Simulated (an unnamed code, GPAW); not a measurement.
# Geometry or basis: what sets the conductance of H2 in line between two Na chains, part 3 of 4

Wanted: T(E) of H2 in line between two Na chains at a relaxed geometry in two programs, beside the unrelaxed structure.

GPAW 26.7.0 and the unnamed code; unnamed-code plane waves; relaxation of the junction with the lead ends held (the session's first sound run).

So far, transmission at the Fermi level (one spin): step 3 (plane waves, PBE) 1.1e-4. Also open channels of the lead at the Fermi level (one spin): step 3 1.

## Step 4: GPAW, dzp

The script solves lead and junction separately, takes H and S in the orbital basis, and joins semi-infinite leads through their self-energies; the dzp basis is the working standard.

This step: GPAW LCAO, PAW setups; Landauer transmission from Green's functions with principal layers (ASE), zero bias (GPAW 26.7.0).

Contents of run.py:

```python
import json
import numpy as np
from ase import Atoms
from ase.transport.calculators import TransportCalculator
from gpaw import GPAW, FermiDirac
from gpaw.lcao.tools import get_lcao_hamiltonian
from scipy.linalg import eigh

# The junction with lead layers at both ends, along the third cell vector
device = Atoms(
    ['Na', 'Na', 'Na', 'Na', 'Na', 'Na', 'Na', 'H', 'H', 'Na', 'Na', 'Na', 'Na', 'Na', 'Na', 'Na'],
    positions=[
        [4.50000, 4.50000, 1.65000],
        [4.50000, 4.50000, 4.95000],
        [4.50000, 4.50000, 8.25000],
        [4.50000, 4.50000, 11.55000],
        [4.50000, 4.50000, 14.85000],
        [2.49503, 4.40776, 17.98707],
        [5.77069, 4.41928, 18.54632],
        [4.35666, 4.14611, 23.03993],
        [4.46133, 4.11481, 23.78374],
        [3.34288, 4.35280, 28.77481],
        [6.59436, 4.30122, 29.44272],
        [4.50000, 4.50000, 32.49140],
        [4.50000, 4.50000, 35.79140],
        [4.50000, 4.50000, 39.09140],
        [4.50000, 4.50000, 42.39140],
        [4.50000, 4.50000, 45.69140]],
    cell=[[9.0, 0.0, 0.0], [0.0, 9.0, 0.0], [0.0, 0.0, 47.3414]],
    pbc=True)

# One principal layer of the lead: the first 4 atoms of the device
lead = Atoms(
    ['Na', 'Na', 'Na', 'Na'],
    positions=[
        [4.50000, 4.50000, 1.65000],
        [4.50000, 4.50000, 4.95000],
        [4.50000, 4.50000, 8.25000],
        [4.50000, 4.50000, 11.55000]],
    cell=[[9.0, 0.0, 0.0], [0.0, 9.0, 0.0], [0.0, 0.0, 13.2]],
    pbc=True)

settings = dict(mode='lcao', basis='dzp', xc='PBE', h=0.2,
                occupations=FermiDirac(0.1), maxiter=250,
                mixer=dict(beta=0.1, nmaxold=8, weight=100.0),
                convergence=dict(density=0.0001))
energies = np.arange(-2, 2 + 1e-9, 0.025)
eta = 0.0001
n1, n2 = 1, 1
# k and -k transmit alike, so half of the mesh across the current serves
mesh = [(i, j) for i in range(n1) for j in range(n2) if (i, j) <= (-i % n1, -j % n2)]
weights = np.array([1 if (i, j) == (-i % n1, -j % n2) else 2 for i, j in mesh]) / (n1 * n2)

# [... helper functions left out ...]
fermi_lead = ground_state(lead, (1, 1, 9), 'lead.txt')
fermi_device = ground_state(device, (1, 1, 2), 'device.txt')
# [... loop over the mesh left out, but for ...]
        # Shift the lead onto the potential of the device's first layer
        shift = ((H[:, 0, 0] - H0[:, 0, 0]) / S0[0, 0]).real.mean()
# [...]
kT = 8.617333e-5 * 300
bias = [0.1, 0.2, 0.5, 1.0, 1.5, 2.0]
# [... integrals and printing left out ...]
```

The run is started by

```
$ OMP_NUM_THREADS=1 OPENBLAS_NUM_THREADS=1 python run.py
```

Numbers of over 12 decimals in the logs are rounded to 6 here.

Output:

```text
basis functions: device 248, principal layer 68
Fermi level: lead -2.4844 eV, device -2.1890 eV; lead shifted by -0.0028 eV
largest coupling past the next layer 4.16e-12 eV, largest misfit of the first layer 0.097 eV
  E-E_F (eV)   T (one spin)  channels
    -2.000    4.5280e-15    0.0000
    -1.975    4.9186e-15    0.0000
    -1.950    5.3464e-15    0.0000
    -1.925    5.8153e-15    0.0000
    -1.900    6.3297e-15    0.0000
    -1.875    6.8946e-15    0.0000
    -1.850    7.5163e-15    0.0000
    -1.825    8.2021e-15    0.0000
    -1.800    8.9608e-15    0.0000
    -1.775    9.8026e-15    0.0000
    -1.750    1.0740e-14    0.0000
    -1.725    1.1787e-14    0.0000
    -1.700    1.2961e-14    0.0000
    -1.675    1.4275e-14    0.0000
    -1.650    1.5741e-14    0.0000
    -1.625    1.7348e-14    0.0000
[...]
1.825    1.6112e-02    3.0000
     1.850    1.3985e-02    3.0000
     1.875    1.3006e-02    3.0000
     1.900    1.2531e-02    3.0000
     1.925    1.2319e-02    3.0000
     1.950    1.2256e-02    3.0000
     1.975    1.2282e-02    3.0000
     2.000    1.2360e-02    3.0000
conductance at 300 K: 0.00028069 G0 a cell; thermopower -18.25 uV/K
current from the zero-bias T(E) at 0.1 V: 0.0021743 uA
current from the zero-bias T(E) at 0.2 V: 0.0043473 uA
current from the zero-bias T(E) at 0.5 V: 0.011002 uA
current from the zero-bias T(E) at 1.0 V: 0.048555 uA
current from the zero-bias T(E) at 1.5 V: 0.22178 uA
current from the zero-bias T(E) at 2.0 V: 0.25221 uA
```

Numbers from this step:

* conductance: 2.81e-4 G₀
* thermopower: -18.25 μV/K
* largest coupling past the next principal layer: 4.16e-12 eV
* largest misfit of the first principal layer: 0.09739 eV
* shift that aligns the lead: -0.002788 eV
* basis functions of the junction: 248
* basis functions of a principal layer: 68
* transmission at the Fermi level (one spin): 2.81e-4

One spin. Table of transmission, zone mean by energy, zero at the Fermi level:

```
energy (eV)  transmission, zone mean
     -2.000                        0
     -1.900                        0
     -1.800                        0
     -1.700                        0
     -1.600                        0
     -1.500                        0
     -1.400                        0
     -1.300                        0
     -1.200                        0
     -1.100                        0
     -1.000                        0
     -0.900                        0
     -0.800                   3.5e-6
     -0.700                   5.7e-6
     -0.600                   1.8e-5
     -0.500                   3.4e-5
     -0.400                   5.6e-5
     -0.300                   9.1e-5
     -0.200                   1.4e-4
     -0.100                   2.1e-4
      0.000                   2.8e-4
      0.100                   3.5e-4
      0.200                   4.3e-4
      0.300                   5.4e-4
      0.400                   8.2e-4
      0.500                  0.00289
      0.575                   0.0609
      0.600                  0.00158
      0.700                   7.8e-5
      0.800                   1.8e-6
      0.900                   3.6e-4
      1.000                  0.00539
      1.100                    0.147
      1.200                   0.0267
      1.300                   0.0105
      1.400                  0.00597
      1.500                  0.00372
      1.600                  0.00239
      1.700                  0.00165
      1.775                   0.0624
      1.800                   0.0219
      1.900                   0.0125
      2.000                   0.0124
```

Crossings of the lead's bands, unfolded to its shortest repeat. Open channels, zone mean against energy, zero at the Fermi level:

```
energy (eV)  open channels, zone mean
     -1.000                         0
     -0.800                         1
     -0.600                         1
     -0.400                         1
     -0.200                         1
      0.000                         1
      0.200                         1
      0.400                         1
      0.600                         1
      0.800                         1
      1.000                         1
      1.200                         1
      1.400                         1
      1.600                         1
      1.800                         3
      2.000                         3
```

Not self-consistent under bias; the bias window is split evenly. Table of current through one cell, from the zero-bias transmission by bias:

```
bias (V)  current through one cell, from the zero-bias transmission (nA)
   0.100                                                            2.17
   0.200                                                            4.35
   0.500                                                            11.0
   1.000                                                            48.6
   1.500                                                             222
   2.000                                                             252
```

Transmission of the three most open eigenchannels against energy, zero at the Fermi level:

```
energy (eV)  channel 1  channel 2  channel 3
     -0.700     5.7e-6          0          0
     -0.600     1.8e-5          0          0
     -0.500     3.4e-5          0          0
     -0.400     5.6e-5          0          0
     -0.300     9.1e-5          0          0
     -0.200     1.4e-4          0          0
     -0.100     2.1e-4          0          0
      0.000     2.8e-4          0          0
      0.100     3.5e-4          0          0
      0.200     4.3e-4          0          0
      0.300     5.4e-4          0          0
      0.400     8.2e-4          0          0
      0.500    0.00289          0          0
      0.600    0.00158          0          0
      0.700     7.8e-5    9.0e-12          0
      0.800     1.8e-6    7.1e-10          0
      0.900     3.6e-4    5.0e-12          0
      1.000    0.00539          0          0
      1.100      0.147          0          0
      1.200     0.0267          0          0
      1.300     0.0105          0          0
      1.400    0.00597          0          0
      1.500    0.00372          0          0
      1.600    0.00239    1.5e-12          0
      1.700    0.00165    1.9e-12    1.4e-12
      1.800     0.0211     7.2e-4     1.3e-4
      1.900     0.0119     3.5e-4     2.3e-4
      2.000     0.0119     3.4e-4     1.1e-4
```

At the Fermi level T is 2.8e-4 against 1.1e-4 in plane waves. Couplings past the next layer reach 4.2e-12 eV, small enough to drop; the matrix elements of the cell's first layer differ from the bulk lead's by up to 0.097 eV. That layer keeps its own values in the calculation, and only beyond it is the lead taken as perfect. The Fermi levels of lead and junction count from different zeros of potential, one for each periodic cell; with both set to zero, the small remaining shift is what aligns them. By hand: G = 2.81e-4 × 77.48 μS = 0.0217 μS, a resistance of 45979 kΩ; at 0.1 V a linear junction would pass 0.00217 μA, and the integral over the bias window gives 0.00217 μA. Mott's formula, S = -(π²/3)(k_B²T/e) d ln T/dE, has the prefactor 7.33 μV/K·eV at 300 K; T = 2.63e-4 at -0.025 eV and 2.98e-4 at 0.025 eV give a slope of 2.49 per eV and S = -18.2 μV/K, beside -18.2 μV/K from the thermal integral, which interpolates the same grid.

## Step 5: Single-zeta polarised basis

One radial function a shell plus polarisation makes the matrices smaller; the question is what that costs.

run.py, as its differences from that of step 4:

```diff
@@ -42,3 +42,3 @@
 
-settings = dict(mode='lcao', basis='dzp', xc='PBE', h=0.2,
+settings = dict(mode='lcao', basis='szp(dzp)', xc='PBE', h=0.2,
                 occupations=FermiDirac(0.1), maxiter=250,
```

Output:

```text
basis functions: device 148, principal layer 40
Fermi level: lead -2.5061 eV, device -2.2142 eV; lead shifted by -0.0025 eV
largest coupling past the next layer 4.06e-12 eV, largest misfit of the first layer 0.094 eV
  E-E_F (eV)   T (one spin)  channels
    -2.000    1.4887e-15    0.0000
    -1.975    1.6534e-15    0.0000
    -1.950    1.8263e-15    0.0000
[...]
1.975    1.5255e-02    3.0000
     2.000    1.5471e-02    3.0000
conductance at 300 K: 0.00049007 G0 a cell; thermopower -14.48 uV/K
current from the zero-bias T(E) at 0.1 V: 0.0037941 uA
current from the zero-bias T(E) at 0.2 V: 0.0075735 uA
current from the zero-bias T(E) at 0.5 V: 0.018966 uA
current from the zero-bias T(E) at 1.0 V: 0.059558 uA
current from the zero-bias T(E) at 1.5 V: 0.16185 uA
current from the zero-bias T(E) at 2.0 V: 0.18569 uA
```

Numbers from this step:

```yaml
conductance: 4.90e-4 G₀
thermopower: -14.48 μV/K
largest_coupling_past_the_next_principal_layer: 4.06e-12 eV
largest_misfit_of_the_first_principal_layer: 0.09376 eV
shift_that_aligns_the_lead: -0.002522 eV
basis_functions_of_the_junction: 148
basis_functions_of_a_principal_layer: 40
transmission_at_the_fermi_level_one_spin: 4.91e-4
```

One spin. The transmission, zone mean by energy, zero at the Fermi level:

```
energy (eV)  transmission, zone mean
     -2.000                        0
     -1.900                        0
     -1.800                        0
     -1.700                        0
     -1.600                        0
     -1.500                        0
     -1.400                        0
     -1.300                        0
     -1.200                        0
     -1.100                        0
     -1.000                        0
     -0.900                        0
     -0.800                   1.4e-5
     -0.700                   3.8e-5
     -0.600                   6.1e-5
     -0.500                   9.1e-5
     -0.400                   1.3e-4
     -0.300                   2.0e-4
     -0.200                   2.8e-4
     -0.100                   3.9e-4
      0.000                   4.9e-4
      0.100                   5.8e-4
      0.200                   6.9e-4
      0.300                   8.6e-4
      0.400                  0.00129
      0.500                  0.00375
      0.575                   0.0461
      0.600                   4.4e-5
      0.700                   2.3e-6
      0.800                   5.2e-6
      0.900                   9.7e-5
      1.000                  0.00258
      1.100                    0.144
      1.125                    0.354
      1.200                   0.0381
      1.300                   0.0125
      1.400                  0.00723
      1.500                  0.00485
      1.600                  0.00348
      1.700                  0.00277
      1.775                   0.0806
      1.800                   0.0247
      1.900                   0.0150
      2.000                   0.0155
```

The conductance, 4.9e-4 G₀, lies 75 % above that of the dzp run.

## Step 6: Minimal basis

The minimal basis is the cheapest rung: no second zeta and no polarisation.

run.py, as its differences from that of step 5:

```diff
@@ -42,3 +42,3 @@
 
-settings = dict(mode='lcao', basis='szp(dzp)', xc='PBE', h=0.2,
+settings = dict(mode='lcao', basis='sz(dzp)', xc='PBE', h=0.2,
                 occupations=FermiDirac(0.1), maxiter=250,
```

Output:

```text
basis functions: device 100, principal layer 28
Fermi level: lead -2.4845 eV, device -2.1894 eV; lead shifted by -0.0027 eV
largest coupling past the next layer 4.26e-12 eV, largest misfit of the first layer 0.092 eV
  E-E_F (eV)   T (one spin)  channels
    -2.000    4.6999e-18    0.0000
    -1.975    4.9302e-18    0.0000
    -1.950    5.1518e-18    0.0000
[...]
1.975    1.3851e-02    3.0000
     2.000    1.3974e-02    3.0000
conductance at 300 K: 0.00076303 G0 a cell; thermopower -15.33 uV/K
current from the zero-bias T(E) at 0.1 V: 0.00591 uA
current from the zero-bias T(E) at 0.2 V: 0.011812 uA
current from the zero-bias T(E) at 0.5 V: 0.029782 uA
current from the zero-bias T(E) at 1.0 V: 0.082748 uA
current from the zero-bias T(E) at 1.5 V: 0.18608 uA
current from the zero-bias T(E) at 2.0 V: 0.20133 uA
```

Numbers from this step:

```
conductance                                    : 7.63e-4 G₀
thermopower                                    : -15.33 μV/K
largest coupling past the next principal layer : 4.26e-12 eV
largest misfit of the first principal layer    : 0.09238 eV
shift that aligns the lead                     : -0.002735 eV
basis functions of the junction                : 100
basis functions of a principal layer           : 28
transmission at the Fermi level (one spin)     : 7.64e-4
```

One spin. Table of transmission, zone mean by energy, zero at the Fermi level:

```
energy (eV)  transmission, zone mean
     -2.000                        0
     -1.900                        0
     -1.800                        0
     -1.700                        0
     -1.600                        0
     -1.500                        0
     -1.400                        0
     -1.300                        0
     -1.200                        0
     -1.100                        0
     -1.000                        0
     -0.900                        0
     -0.800                   2.5e-5
     -0.700                   5.8e-5
     -0.600                   9.4e-5
     -0.500                   1.4e-4
     -0.400                   2.0e-4
     -0.300                   3.0e-4
     -0.200                   4.4e-4
     -0.100                   6.0e-4
      0.000                   7.6e-4
      0.100                   9.2e-4
      0.200                  0.00110
      0.300                  0.00138
      0.400                  0.00199
      0.500                  0.00451
      0.600                   3.3e-4
      0.700                   1.8e-4
      0.800                   3.6e-4
      0.900                   1.2e-4
      1.000                   5.0e-4
      1.100                  0.00507
      1.125                    0.708
      1.200                   0.0511
      1.300                   0.0166
      1.400                   0.0101
      1.500                  0.00714
      1.600                  0.00539
      1.700                  0.00450
      1.800                   0.0181
      1.900                   0.0137
      2.000                   0.0140
```

The conductance, 7.6e-4 G₀, lies 172 % above that of the dzp run.

## Step 7: revPBE in the dzp basis: xc = "revPBE"

Back in the dzp basis, the functional changes from PBE to revPBE, to set the spread between functionals beside that between bases.

run.py, as its differences from that of step 6:

```diff
@@ -42,3 +42,3 @@
 
-settings = dict(mode='lcao', basis='sz(dzp)', xc='PBE', h=0.2,
+settings = dict(mode='lcao', basis='dzp', xc='revPBE', h=0.2,
                 occupations=FermiDirac(0.1), maxiter=250,
```

Output:

```text
basis functions: device 248, principal layer 68
Fermi level: lead -2.3960 eV, device -2.1050 eV; lead shifted by -0.0040 eV
largest coupling past the next layer 5.77e-12 eV, largest misfit of the first layer 0.099 eV
  E-E_F (eV)   T (one spin)  [channel counts left out]
    -2.000    6.5749e-15
    -1.975    7.1106e-15
    -1.950    7.6918e-15
[...]
1.975    1.3224e-02
     2.000    1.3383e-02
conductance at 300 K: 0.00023373 G0 a cell; thermopower -17.07 uV/K
current from the zero-bias T(E) at 0.1 V: 0.0018099 uA
current from the zero-bias T(E) at 0.2 V: 0.0036147 uA
current from the zero-bias T(E) at 0.5 V: 0.0090553 uA
current from the zero-bias T(E) at 1.0 V: 0.030495 uA
current from the zero-bias T(E) at 1.5 V: 0.20902 uA
current from the zero-bias T(E) at 2.0 V: 0.25839 uA
```

Numbers from this step:

```yaml
conductance: 2.34e-4 G₀
thermopower: -17.07 μV/K
largest_coupling_past_the_next_principal_layer: 5.77e-12 eV
largest_misfit_of_the_first_principal_layer: 0.09911 eV
shift_that_aligns_the_lead: -0.004045 eV
basis_functions_of_the_junction: 248
basis_functions_of_a_principal_layer: 68
transmission_at_the_fermi_level_one_spin: 2.34e-4
```

The conductance, 2.3e-4 G₀, lies 17 % below that of the dzp run.

## Step 8: Without the relaxation: geometry = "as built"

The dzp basis with PBE on the structure as first built shows what the relaxation was worth.

run.py, as its differences from that of step 7:

```diff
@@ -17,8 +17,8 @@
         [4.50000, 4.50000, 14.85000],
-        [2.49503, 4.40776, 17.98707],
-        [5.77069, 4.41928, 18.54632],
-        [4.35666, 4.14611, 23.03993],
-        [4.46133, 4.11481, 23.78374],
-        [3.34288, 4.35280, 28.77481],
-        [6.59436, 4.30122, 29.44272],
+        [4.50000, 4.50000, 18.15000],
+        [4.50000, 4.50000, 21.45000],
+        [4.50000, 4.50000, 23.24570],
+        [4.50000, 4.50000, 24.09570],
+        [4.50000, 4.50000, 25.89140],
+        [4.50000, 4.50000, 29.19140],
         [4.50000, 4.50000, 32.49140],
@@ -42,3 +42,3 @@
 
-settings = dict(mode='lcao', basis='dzp', xc='revPBE', h=0.2,
+settings = dict(mode='lcao', basis='dzp', xc='PBE', h=0.2,
                 occupations=FermiDirac(0.1), maxiter=250,
```

Output:

```text
basis functions: device 248, principal layer 68
Fermi level: lead -2.4844 eV, device -2.4106 eV; lead shifted by -0.0008 eV
largest coupling past the next layer 4.16e-12 eV, largest misfit of the first layer 0.014 eV
  E-E_F (eV)   T (one spin)  channels
    -2.000    1.2333e-10    0.0000
    -1.975    1.2282e-10    0.0000
    -1.950    1.2230e-10    0.0000
[...]
1.975    2.7095e+00    3.0000
     2.000    2.7280e+00    3.0000
conductance at 300 K: 0.606 G0 a cell; thermopower 3 uV/K
current from the zero-bias T(E) at 0.1 V: 4.6896 uA
current from the zero-bias T(E) at 0.2 V: 9.3456 uA
current from the zero-bias T(E) at 0.5 V: 22.86 uA
current from the zero-bias T(E) at 1.0 V: 43.73 uA
current from the zero-bias T(E) at 1.5 V: 63.797 uA
current from the zero-bias T(E) at 2.0 V: 77.314 uA
```

Numbers from this step:

- conductance: 0.6060 G₀
- thermopower: 3.000 μV/K
- largest coupling past the next principal layer: 4.16e-12 eV
- largest misfit of the first principal layer: 0.01370 eV
- shift that aligns the lead: -7.99e-4 eV
- transmission at the Fermi level (one spin): 0.6081

The conductance, 0.606 G₀, lies a factor of 2159 above that of the dzp run.

## Step 9: All levels side by side

Times are wall times on the hardware named with each run. The runs compared:

```
no.         run  conductance (G₀)     time  memory (GiB)
  1      pw PBE           1.04e-4     89 s           3.3
  2         dzp           2.81e-4        -             -
  3         szp           4.90e-4        -             -
  4          sz           7.63e-4        -             -
  5  dzp revPBE           2.34e-4        -             -
  6     asbuilt            0.6060        -             -
```

(Continued in part 4 of 4.)

[Logs are printed without paths, hosts, clocks, repeated set-up lines and the standing remarks that a program may print on its own settings, such as how far it seeks lower states.]

[Hosts, paths, dates, database ids (printed as entryN), source tags and the programs' standing remarks are cut or masked in the printed files.]
